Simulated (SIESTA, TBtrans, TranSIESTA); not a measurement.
# Transport through Cu(111) with the stacking steps - + - + -, part 4 of 4

Which level of theory is enough for the transmission of Cu(111) with the stacking steps - + - + -? The current runs along the third cell vector; the first and last atoms are layers of the leads.

SIESTA 5.4.2, TranSIESTA 5.4.2 and TBtrans 5.4.2; PBE, numerical atomic orbitals (DZP), PseudoDojo norm-conserving files converted to PSML; other levels are named step by step (the session's first sound run).

So far, transmission at the Fermi level: step 4 (transmission at zero bias, case PBE, DZP) 0.773; step 6 (transmission at zero bias, case basis DZ) 0.782; step 8 (transmission at zero bias, case basis TZP, energy shift 0.002 Ry) 0.776; step 10 (transmission at zero bias, case basis TZP) 0.771; step 12 (transmission at zero bias, case periodic cell) 0.781. Also open channels of the lead: step 4 0.802; step 6 0.782; step 8 0.802; step 12 0.802.

In doubt: a PseudoDojo file used here is known to give poor structures and forces, which bears on pressures, cells, forces and phonons.

### Step 14. The junction at zero bias: circle = 16

This step: PBE, numerical atomic orbitals (DZP), PseudoDojo norm-conserving files converted to PSML; open system by non-equilibrium Green functions (TranSIESTA 5.4.2).

Changed here: circle 16. The number of points on the complex contour sets how well the equilibrium density is summed.

DEV.fdf

```
SystemLabel DEV
NumberOfAtoms 18
NumberOfSpecies 1
%block ChemicalSpeciesLabel
  1 29 Cu
%endblock ChemicalSpeciesLabel
LatticeConstant 1.0 Ang
%block LatticeVectors
  2.573869 0.000000 0.000000
  1.286934 2.229036 0.000000
  0.000000 0.000000 37.827990
%endblock LatticeVectors
AtomicCoordinatesFormat Ang
%block AtomicCoordinatesAndAtomicSpecies
  0.000000 0.000000 1.050777 1
  1.286934 0.743012 3.152332 1
  2.573869 1.486024 5.253887 1
  0.000000 0.000000 7.355442 1
  1.286934 0.743012 9.456997 1
  2.573869 1.486024 11.558552 1
  1.286934 0.743012 13.660107 1
  2.573869 1.486024 15.761662 1
  1.286934 0.743012 17.863217 1
  2.573869 1.486024 19.964772 1
  1.286934 0.743012 22.066327 1
  2.573869 1.486024 24.167882 1
  0.000000 0.000000 26.269437 1
  1.286934 0.743012 28.370992 1
  2.573869 1.486024 30.472547 1
  0.000000 0.000000 32.574102 1
  1.286934 0.743012 34.675657 1
  2.573869 1.486024 36.777212 1
%endblock AtomicCoordinatesAndAtomicSpecies
XC.Functional GGA
XC.Authors PBE
PAO.BasisSize DZP
PAO.EnergyShift 0.01 Ry
PAO.SplitNorm 0.15
Mesh.Cutoff 300 Ry
ElectronicTemperature 300 K
Spin non-polarized
MaxSCFIterations 200
SCF.MustConverge true
SCF.DM.Tolerance 0.002
SCF.H.Tolerance 0.03 eV
TS.SCF.DM.Tolerance 0.0001
TS.SCF.H.Tolerance 2.205e-04 Ry
SCF.Mixer.Method Pulay
SCF.Mixer.Weight 0.05
SCF.Mixer.History 10
WriteMullikenPop 1
%block kgrid.MonkhorstPack
  10 0 0 0.0
  0 10 0 0.0
  0 0 2 0.0
%endblock kgrid.MonkhorstPack
%block TS.Elecs
  Left
  Right
%endblock TS.Elecs
%block TS.Elec.Left
  HS ELEC.TSHS
  DM-init bulk
  chemical-potential Left
  semi-inf-direction -A3
  electrode-position 1
  bulk true
  Eta 0.0001 eV
  Out-of-core true
  tbt.Out-of-core false
%endblock TS.Elec.Left
%block TS.Elec.Right
  HS ELEC.TSHS
  DM-init bulk
  chemical-potential Right
  semi-inf-direction +A3
  electrode-position end -1
  bulk true
  Eta 0.0001 eV
  Out-of-core true
  tbt.Out-of-core false
%endblock TS.Elec.Right
%block TS.ChemPots
  Left
  Right
%endblock TS.ChemPots
%block TS.ChemPot.Left
  mu V/2
  contour.eq
    begin
      C-Left
      T-Left
    end
%endblock TS.ChemPot.Left
%block TS.Contour.C-Left
  part circle
  from -130.0 eV + V/2 to -10 kT + V/2
  points 16
  method g-legendre
%endblock TS.Contour.C-Left
%block TS.Contour.T-Left
  part tail
  from prev to inf
  points 10
  method g-fermi
%endblock TS.Contour.T-Left
%block TS.ChemPot.Right
  mu -V/2
  contour.eq
    begin
      C-Right
      T-Right
    end
%endblock TS.ChemPot.Right
%block TS.Contour.C-Right
  part circle
  from -130.0 eV - V/2 to -10 kT - V/2
  points 16
  method g-legendre
%endblock TS.Contour.C-Right
%block TS.Contour.T-Right
  part tail
  from prev to inf
  points 10
  method g-fermi
%endblock TS.Contour.T-Right
TS.Elecs.Neglect.Principal true
TS.Contours.Eq.Pole 2.5 eV
%block TS.Contours.nEq
  neq
%endblock TS.Contours.nEq
%block TS.Contour.nEq.neq
  part line
  from -|V|/2 - 5 kT to |V|/2 + 5 kT
  delta 0.02 eV
  method mid-rule
%endblock TS.Contour.nEq.neq
Diag.ParallelOverK true
SaveElectrostaticPotential true
DM.UseSaveDM true
SolutionMethod transiesta
TS.Voltage 0 eV
TS.SCF.dQ.Converge false
TS.Contours.nEq.Eta 0.005 eV
```

Command:

```console
> OMP_NUM_THREADS=1 mpirun -n 8 siesta DEV.fdf > dzp.v0.scf0.out
```

Log:

```text
[...]
initatomlists: Number of atoms, orbitals, and projectors:     18   342   324
siesta: k-grid: Number of k-points = 116
ts: Voltage                                         =    0.0000 Volts
Attempting to read DM, EDM from TSDE file... Failed...
Attempting to read DM from file... Failed...
InitMesh: MESH = 24 x 24 x 400 = 230400
[...]
iscf     Eharris(eV)        E_KS(eV)     FreeEng(eV)     dDmax    Ef(eV) dHmax(eV)
[...]
ts-scf:   19  -101589.473548  -101589.474323  -101589.474323  0.000141 -2.583357  0.002894
[...]
ts-scf:   21  -101589.474651  -101589.474595  -101589.474595  0.000008 -2.583357  0.003044
ts-q:   227.763    56.763     0.237    56.763     0.237  0.107E-02
ts-scf:   22  -101589.473496  -101589.474049  -101589.474049  0.000009 -2.583357  0.002495
[...]
SCF Convergence by DM+H criterion
max |DM_out - DM_in|         :     0.0000092491
max |H_out - H_in|      (eV) :     0.0024949079
     Q(TS) - Q(dev)          :     0.0010713748
SCF cycle converged after 22 iterations
Total charge                  [Q]  :    342.00107
Excess charge                [dQ]  :  1.07137E-03
siesta:         Total =  -92849.937410
siesta:         Fermi =      -2.583357
Job completed
```

The job ended after 99 s (8 MPI ranks of INTEL XEON PLATINUM 8581C at 2.30GHz (Emerald Rapids), shared host; peak memory 1.6 GiB).

The open region is not held to a fixed charge; it ends 0.0011 electron over neutrality, which is small.

### Step 15. T(E) at 0 V: circle = 16

This step: PBE, numerical atomic orbitals (DZP), PseudoDojo norm-conserving files converted to PSML; open system by non-equilibrium Green functions (TBtrans 5.4.2).

TBT.fdf

```
TS.Voltage 0 eV
%block TBT.k
  20 0 0 0.0
  0 20 0 0.0
  0 0 1 0.0
%endblock TBT.k
%block TBT.Contour.line
  from -1.02 eV to 1.02 eV
  delta 0.04 eV
  method mid-rule
%endblock TBT.Contour.line
TBT.T.Bulk true
TBT.DOS.Gf true
TBT.T.Eig 0
TBT.Elecs.Eta 0.0001 eV
%include DEV.fdf
```

Command:

```console
> OMP_NUM_THREADS=1 mpirun -n 8 tbtrans TBT.fdf > dzp.v0.tbt0.out
```

Log:

```text
[set-up: chosen lines alone; mixer, timer, moment and ruler lines and repeats of a warning are left out throughout]
                           *  WELCOME TO TBtrans  *
reinit: Reading from file TBT.fdf
reinit: System Label: DEV
tbt: Number of transport k-points = 202
tbt: Electronic temperature (reference)             =  300.0000 K
tbt: No applied bias
tbt:           >> Electrodes <<
tbt: >> Left
tbt:   Chemical shift                               =    0.000000 eV
tbt:   Electronic temperature                       =  300.000000 K
[...]
tbt:   Electronic temperature                       =  300.000000 K
tbt:   Electrode self-energy imaginary Eta          =  0.1000E-03 eV
ts:              >> TBtrans contour <<
 Left principal cell is perfect!
 Right principal cell is perfect!
Region (12): [A]-device
  [ 4 -- 15 ]
  [ 1 -- 3 ]
  [ 4 -- 6 ]
  [ 16 -- 18 ]
  [ 13 -- 15 ]
Region (5): [TRI] device region
tbt: [memory] sum of electrode and sparse: 5.655 MB
tbt: Estimated file size of DEV.TBT.nc: 13.569 MB
[...]
Currents (ensure entire Fermi function window):
Left -> Right, V [V] / I [A]:  0.00000     V /  0.00000     A
Left -> Right, V [V] / P [W]:  0.00000     V /  0.00000     W
```

It took 29 s on 8 MPI ranks; peak memory 0.38 GiB.

One spin. Transmission against energy, zero at the Fermi level:

```tsv
energy (eV)	transmission
-1.000	0.542
-0.920	0.542
-0.800	0.645
-0.720	0.659
-0.600	0.659
-0.520	0.656
-0.440	0.658
-0.320	0.657
-0.240	0.710
-0.160	0.759
-0.040	0.759
0.000	0.773
0.040	0.786
0.160	0.764
0.240	0.762
0.320	0.764
0.440	0.773
0.520	0.779
0.600	0.840
0.680	0.846
0.720	0.844
0.800	0.842
0.920	0.839
1.000	0.829
```

The conductance is 0.772 G0, within 0.5 % of that of the case PBE, DZP. Per area that is a resistance of 9.6e-4 Ω µm², or 0.0358 fΩ m² once the contact resistance of the lead's 0.8022 channels (thermal mean) is taken off.

### Step 16. Summary of results

| Property | Result |
| --- | --- |
| conductance, PBE, DZP | 0.772 G₀ |
| conductance, basis DZ | 0.782 G₀ |
| conductance, basis TZP, energy shift 0.002 Ry | 0.774 G₀ |
| conductance, basis TZP | 0.771 G₀ |
| conductance, periodic cell | 0.776 G₀ |
| conductance, circle 16, no harm here | 0.772 G₀ |

In words: The conductance is 0.772 G0 by PBE, DZP and spans 0.771 (basis TZP) to 0.782 G0 (basis DZ) over the 5 levels of the ladder counted here; side tests aren't counted. So the choice moves it by 1.5 %; the share of each level's own lead channels that is reflected runs from 0.055 to 3.9 %. In the case PBE, DZP the junction passes 96 % of what the lead's channels allow, close to ballistic. Among rungs that give a conductance the cost spans 9.4 to 72 core-minutes on shared hosts, where costs within about 30 % count as alike and the number of cycles enters too; among the ladder's rungs the cheapest within 10 % of the conductance by PBE, DZP is basis DZ or periodic cell, a match at the Fermi level that need not hold over the whole curve. The geometry stands as built, unrelaxed. The transverse mesh and the energy step were not refined, so the conductance is not shown to be converged. TranSIESTA warns that the electrodes have fewer than the 20 k-points along the current that it recommends. Of the session's 19 records, 5 are not shown: repeated electrode runs and relaxations, cycles of the same form as earlier ones, some side tests of settings, or summaries that rest on unsound runs.

[Logs are printed without paths, hosts, clocks, repeated set-up lines and the standing remarks that a program may print on its own settings, such as how far it seeks lower states.]

[Hosts, paths, dates, database ids (printed as entryN), source tags and the programs' standing remarks are cut or masked in the printed files.]

[The hand estimate by Mott's formula is printed only where it lies within 25 % of the full integral.]
